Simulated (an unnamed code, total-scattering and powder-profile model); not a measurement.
**A powder scan of Mn2Al4Mo**

Simulated profile: kinematic lines, pseudo-Voigt shape with a Gaussian part from the instrument and a Lorentzian part 0.9λ/(D cos θ) + 4ε tan θ from the sample; no absorption or asymmetry.

Set-up: X-rays of λ = 0.3542 Å; 2° to 12° in steps of 0.005°; instrument width H² = U tan²θ + V tan θ + W with U = 0.00193, V = -6.85e-05, W = 7.07e-05 deg²; strongest peak 100000 counts, Poisson noise, background 1 % of it at low angle. The phase is pure Mn2Al4Mo. A made-up structure: cell and coordinates come from a PBEsol relaxation of a made-up starting structure. Peaks picked from the smoothed scan:

```tsv
2θ (°)	height	FWHM (°)
2.344	3.3	0.013
4.688	23.0	0.014
4.982	10.9	0.014
5.985	44.9	0.014
7.034	12.8	0.014
7.605	1.5	0.014
7.691	3.9	0.014
8.377	3.6	0.015
9.317	100.0	0.015
9.534	72.6	0.015
9.604	42.9	0.014
9.693	35.8	0.015
10.166	7.7	0.015
10.772	4.3	0.015
11.737	4.0	0.015
11.986	4.7	0.017
```

Picked widths are read at half the prominence, so those of peaks with close neighbours or at the end of the range are artefacts.

Q: What cell do the peaks give, and how far can it be trusted?

On orthorhombic axes (1/d² = h²/a² + k²/b² + l²/c²) the peaks free of neighbours at other d are 2.344° = 002, 4.688° = 004, 4.982° = 011, 5.985° = 013, 7.034° = 006, 7.691° = 101, 8.377° = 103, 9.317° = 112, 9.534° = 017, 9.604° = 105, 9.693° = 020, 10.166° = 114, 10.772° = 024, 11.737° = 0 0 10. Least squares on the picked positions gives a = 2.6719 Å, b = 4.1926 Å, c = 17.3212 Å, r.m.s. 0.0001° in 2θ. The other picked peaks are weak, overlap or lie at the end of the range, and are left out of the fit.

The simulation used a = 2.6719 Å, b = 4.1925 Å, c = 17.3211 Å in Immm, with microstrain 0.0002; 19 lines above 0.2 % of the strongest lie in the range and 16 maxima were picked. The fitted edges miss the true ones by up to 0.0001 Å.

All indices obey h+k+l=2n, so the lattice is body-centred (I). The space group sets no further condition on zones or rows. Absences alone leave I222, I2_12_12_1, I2mm, Im2m, Imm2 and Immm; intensities must choose among them. The listed lines don't settle it: they also obey conditions that the true group lacks (for one, hk0: k=2n), since the lines that break them are weak, overlapped or out of range. Groups such as I2mb, Im2a, Imma and Immb, each with conditions of its own, can't be excluded from this list.

Run time: 6.7 min on 4 threads of Arm Neoverse V1, shared host (unnamed code, cell relaxation, PBEsol, spin-polarised, Mn2Al4Mo, 7 atoms, k-mesh 10×10×10, cutoff 420 eV).

[Logs are printed without paths, hosts, clocks, repeated set-up lines and the standing remarks that a program may print on its own settings, such as how far it seeks lower states.]

[A formula made up here can match a known compound.]
